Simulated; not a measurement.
# Does disorder add resistance in series? Au(111) layers with 75 % Mo

Two lengths of the disordered region are known. What area resistance does the third give?

How it was computed: unnamed code, plane waves with PAW datasets at their recommended cutoffs (420 eV for most), Fermi-Dirac smearing; ballistic transmission by layer matching. The area resistance is RA = A (h/2e²)(1/T − 1/N), with T the zone-mean transmission per spin and N the lead's channels, both averaged over a few energies near the Fermi level; for magnets each spin is taken apart, with h/e², and the two conduct in parallel. Lateral cell 2x2, PBE, a fresh random draw for each length.

The runs, with one result withheld:

| length (Å) | channels N | RA (fΩ m²) |
| --- | --- | --- |
| 9.42 | 3.210 | 1.87 |
| 18.8 | 3.210 | 2.60 |
| 28.3 | 3.210 | ? |

**Estimate by hand.**

Ohm's law makes RA linear in the length: the slope is (2.60 − 1.87)/(18.8 − 9.42) = 0.0772 fΩ m² per Å, or 77 µΩ cm. Then 2.60 + 0.0772 × 9.42. Predicted: 3.33 fΩ m².

**The withheld run.**

3.47 fΩ m², so the prediction is 4.3 % too low. The three lengths together give 85 µΩ cm. The two increments are 0.73 and 0.88 fΩ m², roughly as Ohm's law has it, though with one draw for each length that is a weak test.

Caveats: The scatterers repeat sideways with the small cell. The slope is a raw one; a model of isotropic scattering puts it 1.01 times the bulk value over these lengths. Atoms sit unrelaxed on the host's lattice, and the pair may not mix at random in practice. Spin-orbit coupling is left out, which matters for Au.

Measured cost of this study's runs, whether or not they are used above (SCF and transmission, PBE, k-mesh 5×5×1, cutoff 420 eV), all on 4 threads of Arm Neoverse V1, shared host:

| formula | atoms | wall time |
| --- | --- | --- |
| Mo3Au7 | 40 | 11 min |
| Mo3Au4 | 56 | 21 min |
| MoAu | 72 | 33 min |
